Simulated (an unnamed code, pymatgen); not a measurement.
## Indexing a powder pattern

Radiation: neutrons of λ = 1.909 Å. One phase. It contains Ru, Al and N. Its calculated density is 8.36 g/cm³.

Simulated with pymatgen: kinematic powder neutron diffraction, constant wavelength, bound coherent scattering lengths of natural elements, Lorentz factor 1/(sin² θ cos θ), nuclear scattering alone; no thermal factor. Listed are lines of intensity 2 or more between 10° and 105°.

| 2θ (°) | d (Å) | I |
| --- | --- | --- |
| 16.064 | 6.8311 | 77.2 |
| 46.154 | 2.4352 | 9.3 |
| 48.437 | 2.3268 | 40.1 |
| 49.567 | 2.2770 | 3.0 |
| 52.075 | 2.1745 | 100.0 |
| 56.887 | 2.0040 | 69.3 |
| 67.962 | 1.7078 | 13.1 |
| 69.448 | 1.6757 | 87.4 |
| 77.047 | 1.5325 | 18.0 |
| 83.831 | 1.4288 | 87.2 |
| 85.543 | 1.4056 | 8.8 |
| 86.077 | 1.3986 | 26.3 |
| 88.637 | 1.3662 | 15.1 |
| 95.063 | 1.2940 | 27.0 |
| 101.526 | 1.2324 | 3.5 |
| 103.244 | 1.2176 | 16.1 |
| 104.121 | 1.2103 | 7.6 |

Q: What are the crystal system, the lattice parameters and the possible space groups?

The lines index on hexagonal axes, where 1/d² = 4(h² + hk + k²)/(3a²) + l²/c². Least squares over the listed lines gives 4/(3a²) = 0.163276 and 1/c² = 0.005358 Å⁻².

| 2θ (°) | 1/d² obs | hkl | 1/d² calc |
| --- | --- | --- | --- |
| 16.064 | 0.02143 | 002 | 0.02143 |
| 46.154 | 0.16864 | 101 | 0.16863 |
| 48.437 | 0.18470 | 102 | 0.18471 |
| 49.567 | 0.19287 | 006 | 0.19287 |
| 52.075 | 0.21149 | 103 | 0.21149 |
| 56.887 | 0.24900 | 104 | 0.24900 |
| 67.962 | 0.34288 | 008 | 0.34288 |
| 69.448 | 0.35614 | 106 | 0.35615 |
| 77.047 | 0.42579 | 107 | 0.42579 |
| 83.831 | 0.48983 | 110 | 0.48983 |
| 85.543 | 0.50616 | 108 | 0.50616 |
| 86.077 | 0.51126 | 112 | 0.51126 |
| 88.637 | 0.53575 | 0 0 10 | 0.53575 |
| 95.063 | 0.59724 | 109 | 0.59723 |
| 101.526 | 0.65846 | 201 | 0.65846 |
| 103.244 | 0.67454 | 202 | 0.67453 |
| 104.121 | 0.68270 | 116 | 0.68270 |

Cell: a = 2.8576 Å, c = 13.6621 Å; volume 96.6 Å³.

In the true structure no condition holds for general hkl: the lattice is primitive. Further conditions: hhl: l=2n (conditions on zones mark glide planes, those on rows screw axes). Absences alone leave P31c, P-31c, P6_3mc, P-62c and P6_3/mmc; intensities must choose among them.

The cell's mass is ρV/1.6605 = 486 u, which 2 × AlRu2N (243.13 u each) matches.

The structure behind the pattern is AlRu2N in P6_3/mmc (no. 194):

```csv
site,atom,x,y,z
4f,Ru,2/3,1/3,0.9018
2d,Al,1/3,2/3,3/4
2a,N,0,0,0
```

A made-up structure: cell and coordinates come from a PBE relaxation of a made-up starting structure.

Measured cost of the runs behind these results (AlRu2N), all on 4 threads of AMD EPYC 7B13 (Zen 3), shared host:

| program | run | level | atoms | k-mesh | cutoff | wall time |
| --- | --- | --- | --- | --- | --- | --- |
| pymatgen | neutron powder pattern | – | – | – | – | 1.4 s |
| unnamed code | cell relaxation | PBE | 8 | 10×10×2 | 420 eV | 13 s |

[Logs are printed without paths, hosts, clocks, repeated set-up lines and the standing remarks that a program may print on its own settings, such as how far it seeks lower states.]

[A formula made up here can match a known compound.]
